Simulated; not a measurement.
# Simulated STM of 2 layers of KF on Pd(100)

Aim: Tersoff-Hamann images and vacuum spectra of 2 layers of KF on Pd(100).

Main program and level: unnamed code; plane-wave DFT, PBE-D3(BJ), built-in PAW, in the first sound run; inputs show where later runs differ.

This is a report of a sequence of runs, with most program output left out.

### 1. The starting structure

The cell holds 12 atoms: 8 Pd, 2 F and 2 K. Its edges and angles: a = 3.783 Å, b = 3.783 Å, c = 28.110 Å, α = 90.0°, β = 90.0°, γ = 90.0°. Vacuum lies along c.

As a file:

```cif
data_structure
_symmetry_space_group_name_H-M 'P 1'
_symmetry_Int_Tables_number 1
_cell_length_a 3.7830
_cell_length_b 3.7830
_cell_length_c 28.1100
_cell_angle_alpha 90.000
_cell_angle_beta 90.000
_cell_angle_gamma 90.000
_cell_volume 402.29
loop_
_atom_site_label
_atom_site_type_symbol
_atom_site_fract_x
_atom_site_fract_y
_atom_site_fract_z
_atom_site_occupancy
Pd1 Pd 0.00000 0.50000 0.30238 1
Pd2 Pd 0.50000 0.00000 0.30238 1
Pd3 Pd 0.00000 0.00000 0.37158 1
Pd4 Pd 0.50000 0.50000 0.37158 1
Pd5 Pd 0.00000 0.50000 0.44077 1
Pd6 Pd 0.50000 0.00000 0.44077 1
Pd7 Pd 0.00000 0.00000 0.50996 1
Pd8 Pd 0.50000 0.50000 0.50996 1
F9 F 0.50000 0.50000 0.60245 1
K10 K 0.00000 0.00000 0.60245 1
F11 F 0.00000 0.00000 0.69762 1
K12 K 0.50000 0.50000 0.69762 1
```

### 2. Relaxing the slab

The structure is relaxed first, because levels and dipoles at a surface follow the positions of the outer atoms.

File input.yaml:

```yaml
crystal:
  lattice:
    - [3.78302128, 0.0, 0.0]
    - [0.0, 3.78302128, 0.0]
    - [0.0, 0.0, 28.11]
  atoms:
    - { symbol: Pd, position: [0.0, 0.5, 0.3023834934] }
    - { symbol: Pd, position: [0.5, 0.0, 0.3023834934] }
    - { symbol: Pd, position: [0.0, 0.0, 0.3715759516] }
    - { symbol: Pd, position: [0.5, 0.5, 0.3715759516] }
    - { symbol: Pd, position: [0.0, 0.5, 0.4407684098] }
    - { symbol: Pd, position: [0.5, 0.0, 0.4407684098] }
    - { symbol: Pd, position: [0.0, 0.0, 0.509960868] }
    - { symbol: Pd, position: [0.5, 0.5, 0.509960868] }
    - { symbol: F, position: [0.5, 0.5, 0.6024546425] }
    - { symbol: K, position: [0.0, 0.0, 0.6024546425] }
    - { symbol: F, position: [0.0, 0.0, 0.6976165066] }
    - { symbol: K, position: [0.5, 0.5, 0.6976165066] }
kpoints:
  mp_grid: { grid: [7, 7, 1] }
hamiltonian:
  xc: pbe
  dispersion: d3bj
scf:
  occupations: { method: fermi_dirac, width: 0.1 }
  convergence: { dr2_threshold: 1.0e-08 }
efield:
  axis: 3
  dipole_correction: true
  ramp_position: 0.97
  ramp_width: 0.06
relax:
  f_tol: 0.015
  max_steps: 90
  constraints: [{ sites: [0, 1, 2, 3] }]
output:
  write_potential: true
  write_density: true
  volumetric_format: npy
```

On the command line:

```sh
$ dft run input.yaml --threads 4 --pin off --max-ram 6144MiB --backend cpu --events-out ev --progress --plain --runs-dir out
```

It took 46 s on 4 threads of Intel Xeon Platinum 8488C (Sapphire Rapids), shared host; peak memory 1.3 GiB; 3 min of CPU time.

Relaxation path:

```csv
step,energy less that of the first step (eV),largest force component (eV/Å)
1,0.0000,1.0270
2,-0.2041,0.4024
3,-0.2852,0.1671
4,-0.3060,0.0892
5,-0.3105,0.0538
6,-0.3117,0.0056
```

Forces are held to the 8 operations that the run works with; a distortion that breaks them can't arise in this run.

The atoms that moved most (Å):

```csv
atom,dx,dy,dz,length
K10,0.000,0.000,0.478,0.478
F9,0.000,0.000,0.447,0.447
F11,0.000,0.000,0.443,0.443
K12,0.000,0.000,0.441,0.441
Pd8,0.000,0.000,0.306,0.306
Pd5,0.000,0.000,0.089,0.089
Pd6,0.000,0.000,0.089,0.089
Pd7,0.000,0.000,0.061,0.061
```

Final coordinates:

```cif
data_structure
_symmetry_space_group_name_H-M 'P 1'
_symmetry_Int_Tables_number 1
_cell_length_a 3.7830
_cell_length_b 3.7830
_cell_length_c 28.1100
_cell_angle_alpha 90.000
_cell_angle_beta 90.000
_cell_angle_gamma 90.000
_cell_volume 402.29
loop_
_atom_site_label
_atom_site_type_symbol
_atom_site_fract_x
_atom_site_fract_y
_atom_site_fract_z
_atom_site_occupancy
Pd1 Pd 0.00000 0.50000 0.30238 1
Pd2 Pd 0.50000 0.00000 0.30238 1
Pd3 Pd 0.00000 0.00000 0.37158 1
Pd4 Pd 0.50000 0.50000 0.37158 1
Pd5 Pd 0.00000 0.50000 0.44392 1
Pd6 Pd 0.50000 0.00000 0.44392 1
Pd7 Pd 0.00000 0.00000 0.51212 1
Pd8 Pd 0.50000 0.50000 0.52086 1
F9 F 0.50000 0.50000 0.61836 1
K10 K 0.00000 0.00000 0.61947 1
F11 F 0.00000 0.00000 0.71338 1
K12 K 0.50000 0.50000 0.71332 1
```

This step gave:

```
energy at zero smearing        : -60481.9120 eV
work function, upper face      : 3.363 eV
work function, lower face      : 5.117 eV
dipole along the normal        : 0.1387 e·Å
step between the vacuum levels : -1.754 eV
```

The relaxation took 6 steps and lowered the energy by 0.31 eV; the largest force on the free atoms ends at 0.0056 eV/Å.

The work function of the upper face is 3.36 eV.

### 3. Band densities for the images

This step: plane-wave DFT, PBE-D3(BJ), built-in PAW; Tersoff-Hamann images.

In the Tersoff-Hamann model the current follows the density of the states between the Fermi level and the bias, at the tip's place. That density is a faint tail, so the mesh is dense, empty bands are added and converged tightly, and narrow windows give the spectrum.

File input.yaml:

```yaml
crystal:
  lattice:
    - [3.78302128, 0.0, 0.0]
    - [0.0, 3.78302128, 0.0]
    - [0.0, 0.0, 28.11]
  atoms:
    - { symbol: Pd, position: [0.0, 0.5, 0.3023834934] }
    - { symbol: Pd, position: [0.5, 0.0, 0.3023834934] }
    - { symbol: Pd, position: [0.0, 0.0, 0.3715759516] }
    - { symbol: Pd, position: [0.5, 0.5, 0.3715759516] }
    - { symbol: Pd, position: [0.0, 0.5, 0.4439178857] }
    - { symbol: Pd, position: [0.5, 0.0, 0.4439178857] }
    - { symbol: Pd, position: [0.0, 0.0, 0.5121184407] }
    - { symbol: Pd, position: [0.5, 0.5, 0.5208578574] }
    - { symbol: F, position: [0.5, 0.5, 0.6183598371] }
    - { symbol: K, position: [0.0, 0.0, 0.6194726904] }
    - { symbol: F, position: [0.0, 0.0, 0.7133807089] }
    - { symbol: K, position: [0.5, 0.5, 0.7133215331] }
kpoints:
  mp_grid: { grid: [16, 16, 1] }
hamiltonian:
  xc: pbe
  dispersion: d3bj
scf:
  occupations: { method: fermi_dirac, width: 0.05 }
  convergence: { dr2_threshold: 1.0e-09 }
  n_extra_bands: 25
efield:
  axis: 3
  dipole_correction: true
  ramp_position: 0.97
  ramp_width: 0.06
output:
  band_densities:
    - { e_range: [-0.1, 0] }
    - { e_range: [-0.5, 0] }
    - { e_range: [-1.0, 0] }
    - { e_range: [0, 0.1] }
    - { e_range: [0, 0.5] }
    - { e_range: [0, 1.0] }
    - { e_range: [-2.0, -1.8] }
    - { e_range: [-1.8, -1.6] }
    - { e_range: [-1.6, -1.4] }
    - { e_range: [-1.4, -1.2] }
    - { e_range: [-1.2, -1.0] }
    - { e_range: [-1.0, -0.8] }
    - { e_range: [-0.8, -0.6] }
    - { e_range: [-0.6, -0.4] }
    - { e_range: [-0.4, -0.2] }
    - { e_range: [-0.2, 0.0] }
    - { e_range: [0.0, 0.2] }
    - { e_range: [0.2, 0.4] }
    - { e_range: [0.4, 0.6] }
    - { e_range: [0.6, 0.8] }
    - { e_range: [0.8, 1.0] }
    - { e_range: [1.0, 1.2] }
    - { e_range: [1.2, 1.4] }
    - { e_range: [1.4, 1.6] }
    - { e_range: [1.6, 1.8] }
    - { e_range: [1.8, 2.0] }
  band_residual_tolerance: 0.0001
  dos: { projected: true, e_range: [-5, 4] }
  write_potential: true
  write_density: true
  volumetric_format: npy
basis:
  ecutwfc: "600 eV"
```

It took 1.7 min on 4 threads; peak memory 4.1 GiB.

Numbers from this step:

- energy at zero smearing: -60481.9592 eV
- work function, upper face: 3.383 eV
- work function, lower face: 5.134 eV
- dipole along the normal: 0.1384 e·Å
- decay constant at -0.1 V: 0.9569 Å⁻¹
- decay constant at -0.5 V: 1.037 Å⁻¹
- decay constant at -1 V: 1.066 Å⁻¹
- decay constant at +0.1 V: 0.9531 Å⁻¹
- decay constant at +0.5 V: 0.9473 Å⁻¹
- decay constant at +1 V: 0.9383 Å⁻¹
- step between the vacuum levels: -1.751 eV

Tip height over the top atom over a1 and a2. Constant current at the density 2.975e-07 e/Å^3, sample bias +0.1 V.

Ten even steps from '0' (2.94 Å) to '9' (3.13 Å):
```
0000000000000000
0000111111111000
0001123333321100
0011234555432110
0012356777653210
0013467888764310
0013578999875310
0013578999875310
0013578999875310
0013467888764310
0012356777653210
0011234555432110
0001123333321100
0000111111111000
0000000000000000
0000000000000000
```
Columns: a1 from 0 to 0.938; rows upwards: a2 from 0 to 0.938.

Tip height over the top atom over a1 and a2. Constant current at the density 8.114e-07 e/Å^3, sample bias +0.5 V.

Values in Å, 16 rows by 16 columns:
```
2.96 2.96 2.96 2.96 2.95 2.95 2.95 2.95 2.95 2.95 2.95 2.95 2.95 2.96 2.96 2.96
2.96 2.96 2.96 2.96 2.96 2.97 2.97 2.97 2.97 2.97 2.97 2.97 2.96 2.96 2.96 2.96
2.96 2.96 2.96 2.97 2.98 2.99 3.00 3.00 3.00 3.00 3.00 2.99 2.98 2.97 2.96 2.96
2.95 2.95 2.96 2.98 3.00 3.01 3.03 3.04 3.04 3.04 3.03 3.01 3.00 2.98 2.96 2.95
2.95 2.95 2.97 2.99 3.01 3.04 3.06 3.07 3.07 3.07 3.06 3.04 3.01 2.99 2.97 2.95
2.94 2.95 2.97 3.00 3.03 3.06 3.08 3.10 3.10 3.10 3.08 3.06 3.03 3.00 2.97 2.95
2.94 2.95 2.97 3.00 3.04 3.07 3.10 3.11 3.12 3.11 3.10 3.07 3.04 3.00 2.97 2.95
2.94 2.95 2.97 3.00 3.04 3.07 3.10 3.12 3.12 3.12 3.10 3.07 3.04 3.00 2.97 2.95
2.94 2.95 2.97 3.00 3.04 3.07 3.10 3.11 3.12 3.11 3.10 3.07 3.04 3.00 2.97 2.95
2.94 2.95 2.97 3.00 3.03 3.06 3.08 3.10 3.10 3.10 3.08 3.06 3.03 3.00 2.97 2.95
2.95 2.95 2.97 2.99 3.01 3.04 3.06 3.07 3.07 3.07 3.06 3.04 3.01 2.99 2.97 2.95
2.95 2.95 2.96 2.98 3.00 3.01 3.03 3.04 3.04 3.04 3.03 3.01 3.00 2.98 2.96 2.95
2.96 2.96 2.96 2.97 2.98 2.99 3.00 3.00 3.00 3.00 3.00 2.99 2.98 2.97 2.96 2.96
2.96 2.96 2.96 2.96 2.96 2.97 2.97 2.97 2.97 2.97 2.97 2.97 2.96 2.96 2.96 2.96
2.96 2.96 2.96 2.96 2.95 2.95 2.95 2.95 2.95 2.95 2.95 2.95 2.95 2.96 2.96 2.96
2.96 2.96 2.96 2.96 2.95 2.95 2.94 2.94 2.94 2.94 2.94 2.95 2.95 2.96 2.96 2.96
```
Columns: a1 from 0 to 0.938; rows upwards: a2 from 0 to 0.938.

Tip height over the top atom over a1 and a2. Constant current at the density 2.427e-09 e/Å^3, sample bias -0.1 V.

Ten even steps from '0' (4.993 Å) to '9' (5.019 Å):
```
0000000010000000
0000011111110000
0000123333321000
0001234555432100
0012355666553210
0013457888754310
0013568999865310
0113568999865311
0013568999865310
0013457888754310
0012355666553210
0001234555432100
0000123333321000
0000011111110000
0000000010000000
1000000000000000
```
Columns: a1 from 0 to 0.938; rows upwards: a2 from 0 to 0.938.

Tip height over the top atom over a1 and a2. Constant current at the density 1.007e-06 e/Å^3, sample bias -1 V.

Values in Å, 16 rows by 16 columns:
```
3.01 3.01 3.00 2.98 2.96 2.94 2.92 2.92 2.91 2.92 2.92 2.94 2.96 2.98 3.00 3.01
3.00 3.00 2.99 2.98 2.97 2.96 2.95 2.94 2.94 2.94 2.95 2.96 2.97 2.98 2.99 3.00
2.98 2.98 2.98 2.98 2.98 2.98 2.98 2.99 2.99 2.99 2.98 2.98 2.98 2.98 2.98 2.98
2.96 2.96 2.97 2.98 2.99 3.01 3.02 3.03 3.04 3.03 3.02 3.01 2.99 2.98 2.97 2.96
2.94 2.94 2.96 2.98 3.01 3.03 3.06 3.07 3.08 3.07 3.06 3.03 3.01 2.98 2.96 2.94
2.92 2.92 2.95 2.98 3.02 3.06 3.09 3.10 3.11 3.10 3.09 3.06 3.02 2.98 2.95 2.92
2.90 2.92 2.94 2.99 3.03 3.07 3.10 3.12 3.13 3.12 3.10 3.07 3.03 2.99 2.94 2.92
2.90 2.91 2.94 2.99 3.04 3.08 3.11 3.13 3.14 3.13 3.11 3.08 3.04 2.99 2.94 2.91
2.90 2.92 2.94 2.99 3.03 3.07 3.10 3.12 3.13 3.12 3.10 3.07 3.03 2.99 2.94 2.92
2.92 2.92 2.95 2.98 3.02 3.06 3.09 3.10 3.11 3.10 3.09 3.06 3.02 2.98 2.95 2.92
2.94 2.94 2.96 2.98 3.01 3.03 3.06 3.07 3.08 3.07 3.06 3.03 3.01 2.98 2.96 2.94
2.96 2.96 2.97 2.98 2.99 3.01 3.02 3.03 3.04 3.03 3.02 3.01 2.99 2.98 2.97 2.96
2.98 2.98 2.98 2.98 2.98 2.98 2.98 2.99 2.99 2.99 2.98 2.98 2.98 2.98 2.98 2.98
3.00 3.00 2.99 2.98 2.97 2.96 2.95 2.94 2.94 2.94 2.95 2.96 2.97 2.98 2.99 3.00
3.01 3.01 3.00 2.98 2.96 2.94 2.92 2.92 2.91 2.92 2.92 2.94 2.96 2.98 3.00 3.01
3.01 3.01 3.00 2.98 2.96 2.94 2.92 2.90 2.90 2.90 2.92 2.94 2.96 2.98 3.00 3.01
```
Columns: a1 from 0 to 0.938; rows upwards: a2 from 0 to 0.938.

Density over a1 and a2. Constant height 5 Å over the top atom, sample bias -1 V.

Values in units of 1e-8 e/Å³, 16 rows by 16 columns:
```
1.4 1.4 1.4 1.4 1.4 1.4 1.4 1.4 1.4 1.4 1.4 1.4 1.4 1.4 1.4 1.4
1.4 1.4 1.4 1.4 1.4 1.4 1.4 1.4 1.4 1.4 1.4 1.4 1.4 1.4 1.4 1.4
1.4 1.4 1.4 1.4 1.4 1.4 1.4 1.4 1.4 1.4 1.4 1.4 1.4 1.4 1.4 1.4
1.4 1.4 1.4 1.4 1.4 1.4 1.4 1.4 1.4 1.4 1.4 1.4 1.4 1.4 1.4 1.4
1.4 1.4 1.4 1.4 1.4 1.4 1.5 1.5 1.5 1.5 1.5 1.4 1.4 1.4 1.4 1.4
1.4 1.4 1.4 1.4 1.4 1.5 1.5 1.5 1.5 1.5 1.5 1.5 1.4 1.4 1.4 1.4
1.4 1.4 1.4 1.4 1.4 1.5 1.5 1.5 1.5 1.5 1.5 1.5 1.4 1.4 1.4 1.4
1.4 1.4 1.4 1.4 1.4 1.5 1.5 1.5 1.5 1.5 1.5 1.5 1.4 1.4 1.4 1.4
1.4 1.4 1.4 1.4 1.4 1.5 1.5 1.5 1.5 1.5 1.5 1.5 1.4 1.4 1.4 1.4
1.4 1.4 1.4 1.4 1.4 1.5 1.5 1.5 1.5 1.5 1.5 1.5 1.4 1.4 1.4 1.4
1.4 1.4 1.4 1.4 1.4 1.4 1.5 1.5 1.5 1.5 1.5 1.4 1.4 1.4 1.4 1.4
1.4 1.4 1.4 1.4 1.4 1.4 1.4 1.4 1.4 1.4 1.4 1.4 1.4 1.4 1.4 1.4
1.4 1.4 1.4 1.4 1.4 1.4 1.4 1.4 1.4 1.4 1.4 1.4 1.4 1.4 1.4 1.4
1.4 1.4 1.4 1.4 1.4 1.4 1.4 1.4 1.4 1.4 1.4 1.4 1.4 1.4 1.4 1.4
1.4 1.4 1.4 1.4 1.4 1.4 1.4 1.4 1.4 1.4 1.4 1.4 1.4 1.4 1.4 1.4
1.4 1.4 1.4 1.4 1.4 1.4 1.4 1.4 1.4 1.4 1.4 1.4 1.4 1.4 1.4 1.4
```
Columns: a1 from 0 to 0.938; rows upwards: a2 from 0 to 0.938.

Local density of states 4 A over the top atom against energy, zero at the Fermi level; values in e/(Å³ eV):

```csv
energy (eV),mean over the cell,over F (atom 11),over K (atom 12)
-1.90,6.6e-8,7.6e-8,6.2e-8
-1.70,1.9e-8,2.7e-8,1.5e-8
-1.50,8.1e-8,9.4e-8,7.8e-8
-1.30,6.6e-8,8.1e-8,5.8e-8
-1.10,1.3e-7,1.6e-7,1.2e-7
-0.90,1.1e-7,1.2e-7,1.1e-7
-0.70,1.4e-7,1.4e-7,1.5e-7
-0.50,1.3e-7,1.3e-7,1.5e-7
-0.30,1.0e-7,9.5e-8,1.3e-7
-0.10,1.2e-7,1.1e-7,1.4e-7
-0.05,1.7e-7,1.6e-7,1.8e-7
0.05,4.5e-7,4.3e-7,5.0e-7
0.10,2.9e-7,2.8e-7,3.2e-7
0.30,3.3e-7,3.2e-7,3.6e-7
0.50,2.8e-7,2.7e-7,3.0e-7
0.70,1.0e-7,9.6e-8,1.2e-7
0.90,2.6e-7,2.6e-7,2.9e-7
1.10,4.7e-7,4.6e-7,5.0e-7
1.30,3.5e-6,3.4e-6,3.6e-6
1.50,2.4e-6,2.4e-6,2.5e-6
1.70,4.6e-6,4.5e-6,4.7e-6
1.90,5.9e-6,5.8e-6,6.1e-6
```

States from 0 to 0.5 eV. Table of planar mean of the window's density by height over the top atom:

```csv
height over the top atom (Å),planar mean of the window's density (e/Å³)
1.50,9.7e-6
1.75,6.7e-6
2.00,4.5e-6
2.25,3.0e-6
2.50,2.0e-6
2.75,1.3e-6
3.00,8.1e-7
3.25,5.1e-7
3.50,3.2e-7
3.75,2.0e-7
4.00,1.3e-7
4.25,7.8e-8
4.50,4.8e-8
4.75,3.0e-8
5.00,1.9e-8
5.25,1.2e-8
5.50,7.2e-9
5.75,4.5e-9
6.00,2.9e-9
6.25,1.9e-9
6.50,1.3e-9
6.75,8.9e-10
```

Projected DOS per atom over height of the atomic layer and energy from the Fermi level. Layers: Pd2 Pd2 Pd2 Pd2 KF KF from below.

Ten even steps from '0' (0.0 states/eV) to '9' (5.0 states/eV), each cell a mean:
```
000000
000000
000000
000000
000000
000000
000000
000000
000000
232200
444400
433500
423400
433500
422300
434400
333349
233374
333410
233200
244100
153000
```
Columns: height of the atomic layer (Å) from 8.5 to 20.1 (not evenly spaced); rows upwards: energy from the Fermi level (eV) from -4.97 to 3.92.

Band density in the ca plane at fractional y = 0.000, with atoms of Pd and K and F within 0.2 Å of it.

Ten steps, logarithmic in the rise over the least value, from '0' (0.00 Å⁻³) to '9' (0.14 Å⁻³), each cell a mean:
```
37999520000379985310000000000000000000000000
26777411211257764210000000000000000000000000
12333125554123432100000000000000000000000000
31110158887311111000000000000000000000000000
31000158997410000000000000000000000000000000
31000158997410000000000000000000000000000000
21221146776212221000000000000000000000000000
14555313332145553100000000000000000000000000
37888510000368875210000000000000000000000000
37998520000479985310000000000000000000000000
```
Columns run along c (16.0 Å, from fractional 0.33 to 0.90 of the cell), rows up along a (3.8 Å). Atoms in or near the plane, at fractional coordinates: Pd at (0.37, 0.00), Pd at (0.44, 0.50), Pd at (0.51, 0.00), K at (0.62, 0.00), F at (0.71, 0.00).

Band density in the ca plane at fractional y = 0.000, with atoms of Pd and K and F within 0.2 Å of it.

Ten steps, logarithmic in the rise over the least value, from '0' (0.00 Å⁻³) to '9' (0.65 Å⁻³), each cell a mean:
```
47998620001489986320000000000000000000000000
25786412221268875310000000000000000000000000
22443235664234443210000000000000000000000000
41111258987421211100000000000000000000000000
52000269998521111000000000000000000000000000
52000268998521111100000000000000000000000000
31232146876323332100000000000000000000000000
24665323442246654210000000000000000000000000
47898521111379985310000000000000000000000000
58999620001589986420010100000000000000000000
```
Columns run along c (16.0 Å, from fractional 0.33 to 0.90 of the cell), rows up along a (3.8 Å). Atoms in or near the plane, at fractional coordinates: Pd at (0.37, 0.00), Pd at (0.44, 0.50), Pd at (0.51, 0.00), K at (0.62, 0.00), F at (0.71, 0.00).

Band density in the ca plane at fractional y = 0.000, with atoms of Pd and K and F within 0.2 Å of it.

Ten steps, logarithmic in the rise over the least value, from '0' (0.0 Å⁻³) to '9' (1.5 Å⁻³), each cell a mean:
```
11124799852000158998531000000000000000000000
33222577632232136776421000000000000000000000
56642244323566323443211000000000000000000000
89874111125798631111110000000000000000000000
99985100136899742111100000000000000000000000
99984100126898741111110000000000000000000000
78753123224687522332210000000000000000000000
44422466522344224665321000000000000000000000
21114688742111147987531000000000000000000000
11125899862000258998631001010000000000000000
```
Columns run along c (16.0 Å, from fractional 0.29 to 0.85 of the cell), rows up along a (3.8 Å). Atoms in or near the plane, at fractional coordinates: Pd at (0.30, 0.50), Pd at (0.37, 0.00), Pd at (0.44, 0.50), Pd at (0.51, 0.00), K at (0.62, 0.00), F at (0.71, 0.00).

By hand: a state at energy E under a flat barrier decays with κ = 0.512 √(barrier in eV) Å⁻¹. For the window at +0.1 V the mean barrier is 3.38 − (+0.05) = 3.33 eV, so κ = 0.94 Å⁻¹ for states at the zone centre; the fit gives 0.95 Å⁻¹. The two agree.

Over the biases and setpoints the corrugation runs from 0.027 to 0.31 Å.

### 4. A changed input

A run with a changed input: it repeats the earlier run that gave the images with kpoints.mp_grid.grid from [16, 16, 1] to [4, 4, 1]; its output block differs too.

input.yaml, the sections that differ from step 3:

```yaml
kpoints:
  mp_grid: { grid: [4, 4, 1] }
output:
  band_densities: [{ e_range: [-0.5, 0] }, { e_range: [0, 0.5] }]
  write_potential: true
  write_density: true
  volumetric_format: npy
# crystal, hamiltonian, scf, efield, basis: as in step 3
```

The job ended after 12 s (4 threads; peak memory 1.8 GiB).

```csv
quantity,this run,earlier run,difference
"work function, upper face (eV)",3.376,3.383,-0.0078
"work function, lower face (eV)",5.085,5.134,-0.049
dipole along the normal (e·Å),0.1352,0.1384,-0.0033
decay constant at -0.5 V (Å⁻¹),1.071,1.037,0.034
"corrugation at -0.5 V, setpoint from 3 Å (Å)",0.3740,0.3076,0.066
decay constant at +0.5 V (Å⁻¹),1.309,0.9473,0.36
"corrugation at +0.5 V, setpoint from 3 Å (Å)",1.042,0.1819,0.86
```

What moves beyond 0.01 in its unit (for the dipole 0.5 % and 5e-5 e·Å, for corrugations under 0.1 Å a tenth of their size): corrugation at +0.5 V, setpoint from 3 Å (+0.86 Å), decay constant at +0.5 V (+0.362 Å⁻¹), corrugation at -0.5 V, setpoint from 3 Å (+0.0665 Å), work function, lower face (-0.0491 eV) and dipole along the normal (-0.00327 e·Å), among others.

The change shows in the results, which are not taken further.

(Part 1 of 2 ends here.)

[Logs are printed without paths, hosts, clocks, repeated set-up lines and the standing remarks that a program may print on its own settings, such as how far it seeks lower states.]

[Hosts, paths, dates, database ids (printed as entryN), source tags and the programs' standing remarks are cut or masked in the printed files.]
